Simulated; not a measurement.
# Simulated STM of Ni(110)-(2x1)-S added row, part 2 of 3

Wanted: filled- and empty-state images of Ni(110)-(2x1)-S added row.

Plane-wave DFT, LDA, built-in PAW (the session's first sound run).

So far, work function, upper face (eV): step 2 (relaxation) 5.24.

### Step 3. Band densities for the images

This step: plane-wave DFT, LDA, built-in PAW; Tersoff-Hamann images.

In the Tersoff-Hamann model the current follows the density of the states between the Fermi level and the bias, at the tip's place. That density is a faint tail, so the mesh is dense, empty bands are added and converged tightly, and narrow windows give the spectrum.

File input.yaml:

```yaml
crystal:
  lattice:
    - [3.52, 0.0, 0.0]
    - [0.0, 4.9780317396, 0.0]
    - [0.0, 0.0, 22.8780317396]
  atoms:
    - { symbol: Ni, position: [0.0, 0.0, 0.371535458], spin: 0.7 }
    - { symbol: Ni, position: [0.0, 0.5, 0.371535458], spin: 0.7 }
    - { symbol: Ni, position: [0.5, 0.25, 0.4259329669], spin: 0.7 }
    - { symbol: Ni, position: [0.5, 0.75, 0.4259329669], spin: 0.7 }
    - { symbol: Ni, position: [0.0, 0.0, 0.4715931324], spin: 0.7 }
    - { symbol: Ni, position: [0.0, 0.5, 0.4774397806], spin: 0.7 }
    - { symbol: Ni, position: [0.5, 0.258795032, 0.5297892431], spin: 0.7 }
    - { symbol: Ni, position: [0.5, 0.741204968, 0.5297892431], spin: 0.7 }
    - { symbol: Ni, position: [0.0, 0.0, 0.5705241984], spin: 0.7 }
    - { symbol: S, position: [0.5, 0.0, 0.6119093325] }
magnetization:
  spin_polarized: true
kpoints:
  mp_grid: { grid: [18, 12, 1] }
hamiltonian:
  xc: lda
scf:
  occupations: { method: fermi_dirac, width: 0.05 }
  convergence: { dr2_threshold: 1.0e-09 }
  n_extra_bands: 22
efield:
  axis: 3
  dipole_correction: true
  ramp_position: 0.97
  ramp_width: 0.06
output:
  band_densities:
    - { e_range: [-0.1, 0] }
    - { e_range: [-0.5, 0] }
    - { e_range: [-1.0, 0] }
    - { e_range: [0, 0.1] }
    - { e_range: [0, 0.5] }
    - { e_range: [0, 1.0] }
    - { e_range: [-2.0, -1.8] }
    - { e_range: [-1.8, -1.6] }
    - { e_range: [-1.6, -1.4] }
    - { e_range: [-1.4, -1.2] }
    - { e_range: [-1.2, -1.0] }
    - { e_range: [-1.0, -0.8] }
    - { e_range: [-0.8, -0.6] }
    - { e_range: [-0.6, -0.4] }
    - { e_range: [-0.4, -0.2] }
    - { e_range: [-0.2, 0.0] }
    - { e_range: [0.0, 0.2] }
    - { e_range: [0.2, 0.4] }
    - { e_range: [0.4, 0.6] }
    - { e_range: [0.6, 0.8] }
    - { e_range: [0.8, 1.0] }
    - { e_range: [1.0, 1.2] }
    - { e_range: [1.2, 1.4] }
    - { e_range: [1.4, 1.6] }
    - { e_range: [1.6, 1.8] }
    - { e_range: [1.8, 2.0] }
  band_residual_tolerance: 0.0001
  dos: { projected: true, e_range: [-5, 4] }
  write_potential: true
  write_density: true
  volumetric_format: npy
```

Launch:

```
$ dft run input.yaml --threads 4 --pin off --max-ram 6144MiB --backend cpu --events-out ev --progress --plain --runs-dir out
```

Numbers of over 12 decimals in the logs are rounded to 6 here.

Output:

```text
[...]
Crystal: 10 atoms, lattice volume = 400.884 Å³
Basis set: ecut = 420 eV, 7839 PW (Γ)
Bands: 106, of which v1, the nominal top of the filled ones, is band 84 counted from 1 (83 counted from 0)
Symmetry: 4 space group operations
k-points: 70 of 216
[...]
Starting moments: Σ|m| = 6.3 μB on 9 of 10 sites
[...]
SCF iter   1: F=—  HF=-52816.064129 eV  |F-HF|=—  |Δ(HF+E_count)|=         —  Δρ=2.84e-2 (↑2.84e-2 ↓2.82e-2)  dr2=1.30e1  dr2_m=1.38e0  M=6.139 μB ∫|m|=6.417 μB  β_m=1.00  ethr=3.10e-3  p=0.000 e·Å  D=9.51e-6 V/Å  ΔV_dip=-0.00 eV  dr2_dipole=9.29e-2  V_vac-E_F(+/−)=7.17/7.17 eV  ⟨swp⟩=10.4  Hψ=81435  notcnv=0  defer=745
[...]
SCF iter  20: F=-52825.469817 eV  HF=-52825.469817 eV  |F-HF|=5.53e-10  |Δ(HF+E_count)|=  5.82e-11  Δρ=6.92e-8 (↑3.52e-8 ↓6.92e-8)  dr2=3.36e-11  dr2_m=4.29e-12  M=4.812 μB ∫|m|=5.263 μB  ethr=1.00e-12  p=-0.039 e·Å  D=-1.75e-2 V/Å  ΔV_dip=0.40 eV  dr2_dipole=9.28e-13  V_vac-E_F(+/−)=5.23/4.83 eV  ⟨swp⟩=3.3  Hψ=37122  notcnv=0
SCF 1 converged in 20 iterations: F = -52825.469817 eV  dr2 = 3.36e-11
[...]
SCF converged after 20 iterations
an eigenvalue changed by more than its tolerance at an iteration that met the thresholds in force, so the SCF went on 1 time: the last check found none over its tolerance
Magnetization: 4.8116 μB (86.4058 up, 81.5942 down)
Absolute magnetization: 5.2673 μB (∫|ρ↑−ρ↓|, with the PAW one-centre terms)
[...]
Per-site moments (μB) at R_I (Å): [(0.720638, 0.944263), (0.781132, 0.999439), (0.633045, 0.980278), (0.633045, 0.980278), (0.649318, 0.933631), (0.648204, 0.999439), (0.367834, 0.939683), (0.367834, 0.939683), (0.119748, 0.824386), (0.017810, 0.824386)]
Free energy (F): -52825.469817 eV
[...]
Internal energy: -52825.320998 eV  (E = F + TS)
E sigma→0 (E₀):  -52825.395408 eV
Entropy (-TS):   -0.148819 eV (-14.882 meV/atom)
Fermi energy:    1.083606 eV
Dipole field:    D = -0.017493 V/Å  (p = -0.038754 e·Å, saw-weighted, corrected)
Work function:   Φ+ = 5.2347 eV   Φ− = 4.8345 eV
[...]
--- Band table (eV; the first three rows and the last of 140) ---
  k-point 0 ↑: bands = [... 80 lower, 0.5174, 0.5192, 0.6374, 0.7711, 0.9109, 0.9917, 1.7941, 2.1360, ... 18 higher]
  k-point 1 ↑: bands = [... 80 lower, 0.4975, 0.5212, 0.6205, 0.7433, 0.8587, 1.0081, 1.6636, 1.8405, ... 18 higher]
  k-point 2 ↑: bands = [... 80 lower, 0.4780, 0.5166, 0.5806, 0.7208, 0.7572, 0.9684, 1.1732, 1.9442, ... 18 higher]
  k-point 69 ↓: bands = [... 80 lower, 0.8414, 0.9851, 0.9952, 1.1093, 1.3778, 1.4329, 1.6560, 1.6835, ... 18 higher]
--- Band densities, each state counted as filled ---
  window                                       electrons  max residual (eV)  cut levels
  e_range: [-0.1, 0]                 0.351852 + 1.504630             2.7e-6           0
  e_range: [-0.5, 0]                 2.592593 + 6.615741             2.9e-6           0
  e_range: [-1, 0]                 10.694444 + 12.518519             2.9e-6           0
  e_range: [0, 0.1]                  0.467593 + 1.365741             3.7e-6           0
  e_range: [0, 0.5]                  1.217593 + 5.203704             9.3e-6           0
  e_range: [0, 1]                    2.231481 + 6.268519             4.9e-5           0
  e_range: [-2, -1.8]                1.856481 + 2.180556             2.8e-6           0
  e_range: [-1.8, -1.6]              2.097222 + 2.796296             2.7e-6           0
  e_range: [-1.6, -1.4]              2.842593 + 2.240741             2.8e-6           0
  e_range: [-1.4, -1.2]              2.750000 + 2.027778             2.8e-6           0
  e_range: [-1.2, -1]                2.574074 + 2.476852             2.8e-6           0
  e_range: [-1, -0.8]                2.861111 + 2.861111             2.8e-6           0
  e_range: [-0.8, -0.6]              3.527778 + 2.083333             2.8e-6           0
  e_range: [-0.6, -0.4]              2.611111 + 2.185185             2.8e-6           0
  e_range: [-0.4, -0.2]              1.004630 + 2.634259             2.9e-6           0
  e_range: [-0.2, 0]                 0.689815 + 2.754630             2.7e-6           0
  e_range: [0, 0.2]                  0.740741 + 2.907407             5.9e-6           0
  e_range: [0.2, 0.4]                0.421296 + 1.879630             9.3e-6           0
  e_range: [0.4, 0.6]                0.310185 + 0.634259             4.6e-5           0
  e_range: [0.6, 0.8]                0.407407 + 0.467593             4.9e-5           0
  e_range: [0.8, 1]                  0.351852 + 0.379630             3.4e-5           0
  e_range: [1, 1.2]                  0.291667 + 0.546296             2.7e-5           0
  e_range: [1.2, 1.4]                0.273148 + 0.282407             4.5e-5           0
  e_range: [1.4, 1.6]                0.305556 + 0.310185             4.0e-5           0
  e_range: [1.6, 1.8]                0.231481 + 0.310185             2.1e-5           0
  e_range: [1.8, 2]                  0.361111 + 0.236111             2.8e-5           0
```

Wall time 8.7 min (4 threads of Arm Neoverse V1, shared host); peak memory 5.4 GiB; 34 min of CPU time.

Numbers from this step:

```
energy at zero smearing        : -52825.3954 eV
total moment                   : 4.812 μB
work function, upper face      : 5.235 eV
work function, lower face      : 4.835 eV
dipole along the normal        : -0.03875 e·Å
decay constant at -0.1 V       : 1.276 Å⁻¹
decay constant at -0.5 V       : 1.311 Å⁻¹
decay constant at -1 V         : 1.345 Å⁻¹
decay constant at +0.1 V       : 1.369 Å⁻¹
decay constant at +0.5 V       : 1.284 Å⁻¹
decay constant at +1 V         : 1.238 Å⁻¹
step between the vacuum levels : 0.4002 eV
```

Tip height over the top atom over a1 and a2. Constant current at the density 1.911e-07 e/Å^3, sample bias +0.1 V.

Values in Å, 12 rows by 16 columns, each cell a mean:
```
4.02 4.04 4.07 4.10 4.13 4.16 4.18 4.20 4.20 4.19 4.18 4.15 4.12 4.09 4.05 4.03
3.99 4.00 4.03 4.06 4.10 4.13 4.16 4.17 4.17 4.17 4.15 4.12 4.09 4.05 4.02 3.99
3.89 3.91 3.94 3.98 4.03 4.06 4.08 4.10 4.10 4.10 4.07 4.05 4.01 3.97 3.93 3.90
3.78 3.80 3.84 3.88 3.93 3.97 4.00 4.01 4.02 4.01 3.99 3.96 3.91 3.87 3.82 3.79
3.62 3.64 3.69 3.74 3.80 3.83 3.87 3.89 3.89 3.88 3.86 3.83 3.77 3.73 3.67 3.63
3.53 3.55 3.61 3.66 3.72 3.76 3.80 3.82 3.82 3.82 3.79 3.75 3.70 3.65 3.58 3.54
3.59 3.61 3.66 3.71 3.77 3.81 3.85 3.86 3.87 3.86 3.83 3.80 3.75 3.70 3.64 3.60
3.72 3.74 3.78 3.83 3.88 3.91 3.95 3.96 3.97 3.96 3.94 3.91 3.86 3.81 3.76 3.73
3.87 3.88 3.92 3.96 4.01 4.04 4.07 4.08 4.08 4.08 4.06 4.03 3.99 3.95 3.90 3.88
3.96 3.97 4.00 4.03 4.08 4.11 4.13 4.14 4.15 4.14 4.12 4.10 4.06 4.03 3.99 3.96
4.02 4.03 4.06 4.09 4.13 4.15 4.18 4.19 4.20 4.19 4.17 4.15 4.11 4.08 4.05 4.02
4.04 4.05 4.08 4.11 4.14 4.17 4.19 4.20 4.21 4.20 4.18 4.16 4.13 4.10 4.06 4.04
```
Columns: a1 from 0 to 0.958; rows upwards: a2 from 0 to 0.944.

Tip height over the top atom over a1 and a2. Constant current at the density 2.213e-07 e/Å^3, sample bias +0.1 V, tip polarisation 0.4 along the up spin.

Values in Å, 12 rows by 16 columns, each cell a mean:
```
4.03 4.04 4.07 4.09 4.13 4.15 4.18 4.19 4.19 4.18 4.17 4.15 4.11 4.09 4.05 4.03
3.99 4.00 4.03 4.06 4.10 4.13 4.15 4.16 4.17 4.16 4.14 4.12 4.08 4.05 4.02 4.00
3.90 3.92 3.95 3.99 4.03 4.06 4.08 4.10 4.10 4.10 4.08 4.05 4.01 3.98 3.93 3.91
3.79 3.81 3.85 3.89 3.94 3.97 4.00 4.02 4.02 4.01 3.99 3.96 3.92 3.88 3.83 3.80
3.63 3.65 3.70 3.75 3.80 3.84 3.88 3.89 3.90 3.89 3.87 3.83 3.78 3.73 3.67 3.64
3.53 3.56 3.61 3.67 3.73 3.77 3.81 3.83 3.83 3.82 3.80 3.76 3.71 3.65 3.59 3.55
3.59 3.61 3.67 3.72 3.78 3.82 3.85 3.87 3.88 3.87 3.84 3.81 3.76 3.71 3.64 3.61
3.73 3.75 3.79 3.83 3.89 3.92 3.95 3.97 3.97 3.97 3.94 3.91 3.87 3.82 3.77 3.74
3.88 3.89 3.93 3.96 4.01 4.04 4.07 4.08 4.08 4.08 4.06 4.03 3.99 3.96 3.91 3.89
3.96 3.97 4.00 4.04 4.08 4.10 4.13 4.14 4.14 4.14 4.12 4.10 4.06 4.03 3.99 3.97
4.02 4.03 4.06 4.09 4.12 4.15 4.17 4.18 4.19 4.18 4.16 4.14 4.11 4.08 4.05 4.03
4.04 4.05 4.08 4.10 4.14 4.16 4.18 4.19 4.20 4.19 4.18 4.16 4.12 4.10 4.06 4.05
```
Columns: a1 from 0 to 0.958; rows upwards: a2 from 0 to 0.944.

Tip height over the top atom over a1 and a2. Constant current at the density 1.480e-06 e/Å^3, sample bias -0.5 V, tip polarisation 0.4 along the up spin.

Ten even steps from '0' (3.56 Å) to '9' (4.24 Å):
```
777788899999999999888777
667778888999999988887776
666667788888888888776666
555566677777777777666555
444445566666666666554444
223334445555555554443332
111222333344444333322211
000011222233333222211000
000001112222222221110000
000011222233333222211000
111222333344444333322211
223334445555555554443332
444445566666666666554444
555566677777777777666555
666667788888888888776666
667778888999999988887776
777788899999999999888777
777788899999999999888777
```
Columns: a1 from 0 to 0.958; rows upwards: a2 from 0 to 0.944.

Tip height over the top atom over a1 and a2. Constant current at the density 2.118e-06 e/Å^3, sample bias -1 V, tip polarisation 0.4 along the up spin.

Ten even steps from '0' (3.51 Å) to '9' (4.26 Å):
```
777788899999999999888777
666778888999999988887766
666677788888888888777666
555566677778887777666555
444455566666666666555444
223334445555555554443332
111222333444444433322211
000011222233333222211000
000001112222222221110000
000011222233333222211000
111222333444444433322211
223334445555555554443332
444455566666666666555444
555566677778887777666555
666677788888888888777666
666778888999999988887766
777788899999999999888777
777788899999999999888777
```
Columns: a1 from 0 to 0.958; rows upwards: a2 from 0 to 0.944.

Density over a1 and a2. Constant height 4 Å over the top atom, sample bias -1 V, tip polarisation 0.4 along the up spin.

Ten even steps from '0' (0.74 × 1e-6 e/Å³) to '9' (4.53 × 1e-6 e/Å³):
```
444556678899999887665544
334445667788888776654443
333344556677777665544333
222233444555555544433222
111122233334443333222111
001111122222222222111110
000000111111111111100000
000000000011111000000000
000000000000000000000000
000000000011111000000000
000000111111111111100000
001111122222222222111110
111122233334443333222111
222233444555555544433222
333344556677777665544333
334445667788888776654443
444556678899999887665544
444556778999999987765544
```
Columns: a1 from 0 to 0.958; rows upwards: a2 from 0 to 0.944.

Table of local density of states 4 A over the top atom by energy, zero at the Fermi level; values in e/(Å³ eV):

```csv
energy (eV),mean over the cell,over S (atom 10),over Ni (atom 9)
-1.90,4.6e-7,8.8e-7,4.8e-7
-1.70,6.3e-7,1.6e-6,5.8e-7
-1.50,7.3e-7,1.6e-6,7.2e-7
-1.30,7.6e-7,1.9e-6,7.0e-7
-1.10,1.1e-6,2.7e-6,9.2e-7
-0.90,1.5e-6,3.8e-6,1.8e-6
-0.70,1.1e-6,2.7e-6,1.1e-6
-0.50,1.4e-6,3.2e-6,1.5e-6
-0.30,2.1e-6,4.5e-6,2.4e-6
-0.10,3.7e-6,7.3e-6,4.7e-6
-0.05,3.5e-6,6.7e-6,4.3e-6
0.05,1.9e-6,3.5e-6,2.1e-6
0.10,2.1e-6,3.9e-6,2.1e-6
0.30,4.4e-6,7.9e-6,4.6e-6
0.50,4.4e-6,9.1e-6,6.0e-6
0.70,3.0e-6,5.4e-6,4.3e-6
0.90,5.5e-6,1.1e-5,7.7e-6
1.10,4.2e-6,7.5e-6,5.9e-6
1.30,1.8e-6,2.9e-6,2.1e-6
1.50,2.9e-6,4.5e-6,2.9e-6
1.70,4.2e-6,6.5e-6,4.2e-6
1.90,1.8e-5,2.9e-5,2.3e-5
```

Table of spin polarisation of the vacuum states at 4 A by energy, zero at the Fermi level:

```csv
energy (eV),mean over the cell,over S (atom 10),over Ni (atom 9)
-1.90,0.0884,-0.178,0.136
-1.70,-0.296,-0.355,-0.350
-1.50,0.0559,0.321,-0.287
-1.30,0.273,0.363,0.267
-1.10,0.0688,0.0374,0.301
-0.90,0.0729,0.0659,0.189
-0.70,-0.106,-0.123,-0.0664
-0.50,-0.374,-0.368,-0.624
-0.30,-0.185,-0.243,-0.409
-0.10,0.734,0.722,0.701
-0.05,0.744,0.745,0.701
0.05,0.394,0.295,0.423
0.10,0.227,0.157,0.332
0.30,-0.711,-0.683,-0.738
0.50,0.398,0.436,0.492
0.70,0.444,0.460,0.538
0.90,-0.460,-0.521,-0.474
1.10,-0.519,-0.545,-0.631
1.30,-0.111,-0.145,-0.236
1.50,0.153,0.232,0.148
1.70,0.0152,0.0151,0.0717
1.90,0.925,0.902,0.947
```

States from -1 to 0 eV. Table of planar mean of the window's density by height over the top atom:

```csv
height over the top atom (Å),planar mean of the window's density (e/Å³)
1.50,0.00187
1.75,9.5e-4
2.00,4.8e-4
2.25,2.4e-4
2.50,1.2e-4
2.75,6.0e-5
3.00,3.0e-5
3.25,1.5e-5
3.50,7.6e-6
3.75,3.9e-6
4.00,2.0e-6
4.25,1.0e-6
4.50,5.2e-7
4.75,2.7e-7
5.00,1.4e-7
5.25,7.2e-8
5.50,3.7e-8
5.75,2.0e-8
6.00,1.0e-8
6.25,5.4e-9
6.50,2.8e-9
6.75,1.5e-9
7.00,7.6e-10
```

Projected DOS per atom over height of the atomic layer and energy from the Fermi level. Layers: Ni2 Ni2 Ni2 Ni2 Ni S from below.

Ten even steps from '_' (0.07 states/eV) to '@' (4.11 states/eV), each cell a mean:
```
____________
____________
____________
____________
____________
____________
____________
____________
............
++====--::..
**====++::__
@@##**##--__
%%++++####__
%%******++__
++====++==__
++**==++++__
--==--==++__
::====--==__
..--++--::..
..--==......
__....__....
__..____..::
```
Columns: height of the atomic layer (Å) from 8.5 to 14.0 (not evenly spaced); rows upwards: energy from the Fermi level (eV) from -4.97 to 3.92.

Spin density in the cb plane at fractional x = 0.500, with atoms of Ni and S within 0.2 Å of it.

Ten even steps from '0' (0.0 e/Å³) to '9' (1.9 e/Å³), each cell a mean:
```
00000000000000000000000000000000000000000000
00000000000010000000000000000000000000000000
00000000000471000142000000000000000000000000
00000000000471000152000000000000000000000000
00000000000010000010000000000000000000000000
00000000000000000000000000000000000000000000
00000000000000000000000000000000000000000000
00000000000000000000000000000000000000000000
00000000000230000021000000000000000000000000
00000000000691000163000000000000000000000000
00000000000230000010000000000000000000000000
00000000000000000000000000000000000000000000
00000000000000000000000000000000000000000000
```
Columns run along c (16.0 Å, from fractional 0.24 to 0.94 of the cell), rows up along b (5.0 Å). Atoms in or near the plane, at fractional coordinates: Ni at (0.43, 0.25), Ni at (0.43, 0.75), Ni at (0.53, 0.26), Ni at (0.53, 0.74), S at (0.61, 0.00).

Band density in the cb plane at fractional x = 0.500, with atoms of Ni and S within 0.2 Å of it.

Values in Å⁻³, 7 rows by 16 columns, each cell a mean:
```
0.00 0.00 0.00 0.00 0.03 0.00 0.01 0.00 0.01 0.01 0.00 0.00 0.00 0.00 0.00 0.00
0.00 0.00 0.00 0.01 0.27 0.01 0.17 0.04 0.00 0.00 0.00 0.00 0.00 0.00 0.00 0.00
0.00 0.00 0.00 0.01 0.06 0.00 0.04 0.02 0.00 0.00 0.00 0.00 0.00 0.00 0.00 0.00
0.00 0.00 0.00 0.00 0.00 0.00 0.00 0.00 0.00 0.00 0.00 0.00 0.00 0.00 0.00 0.00
0.00 0.00 0.00 0.01 0.14 0.01 0.09 0.03 0.00 0.00 0.00 0.00 0.00 0.00 0.00 0.00
0.00 0.00 0.00 0.01 0.20 0.01 0.12 0.03 0.01 0.00 0.00 0.00 0.00 0.00 0.00 0.00
0.00 0.00 0.00 0.00 0.01 0.00 0.00 0.00 0.01 0.01 0.00 0.00 0.00 0.00 0.00 0.00
```
Columns run along c (16.0 Å, from fractional 0.24 to 0.94 of the cell), rows up along b (5.0 Å). Atoms in or near the plane, at fractional coordinates: Ni at (0.43, 0.25), Ni at (0.43, 0.75), Ni at (0.53, 0.26), Ni at (0.53, 0.74), S at (0.61, 0.00).

Band density in the cb plane at fractional x = 0.500, with atoms of Ni and S within 0.2 Å of it.

Values in Å⁻³, 7 rows by 16 columns, each cell a mean:
```
0.0 0.0 0.0 0.0 0.1 0.0 0.1 0.0 0.0 0.0 0.0 0.0 0.0 0.0 0.0 0.0
0.0 0.0 0.0 0.1 1.3 0.0 1.2 0.3 0.0 0.0 0.0 0.0 0.0 0.0 0.0 0.0
0.0 0.0 0.0 0.0 0.2 0.0 0.3 0.1 0.0 0.0 0.0 0.0 0.0 0.0 0.0 0.0
0.0 0.0 0.0 0.0 0.0 0.0 0.0 0.0 0.0 0.0 0.0 0.0 0.0 0.0 0.0 0.0
0.0 0.0 0.0 0.1 0.6 0.0 0.7 0.2 0.0 0.0 0.0 0.0 0.0 0.0 0.0 0.0
0.0 0.0 0.0 0.1 1.0 0.0 0.9 0.2 0.0 0.0 0.0 0.0 0.0 0.0 0.0 0.0
0.0 0.0 0.0 0.0 0.0 0.0 0.0 0.0 0.0 0.0 0.0 0.0 0.0 0.0 0.0 0.0
```
Columns run along c (16.0 Å, from fractional 0.24 to 0.94 of the cell), rows up along b (5.0 Å). Atoms in or near the plane, at fractional coordinates: Ni at (0.43, 0.25), Ni at (0.43, 0.75), Ni at (0.53, 0.26), Ni at (0.53, 0.74), S at (0.61, 0.00).

By hand: a state at energy E under a flat barrier decays with κ = 0.512 √(barrier in eV) Å⁻¹. For the window at +0.1 V the mean barrier is 5.23 − (+0.05) = 5.18 eV, so κ = 1.17 Å⁻¹ for states at the zone centre; the fit gives 1.37 Å⁻¹. It is larger, as for states with momentum along the surface, which decay faster.

Over the biases and setpoints the corrugation runs from 0.62 to 0.78 Å.

[end of part 2 of 3]

[Logs are printed without paths, hosts, clocks, repeated set-up lines and the standing remarks that a program may print on its own settings, such as how far it seeks lower states.]

[Hosts, paths, dates, database ids (printed as entryN), source tags and the programs' standing remarks are cut or masked in the printed files.]
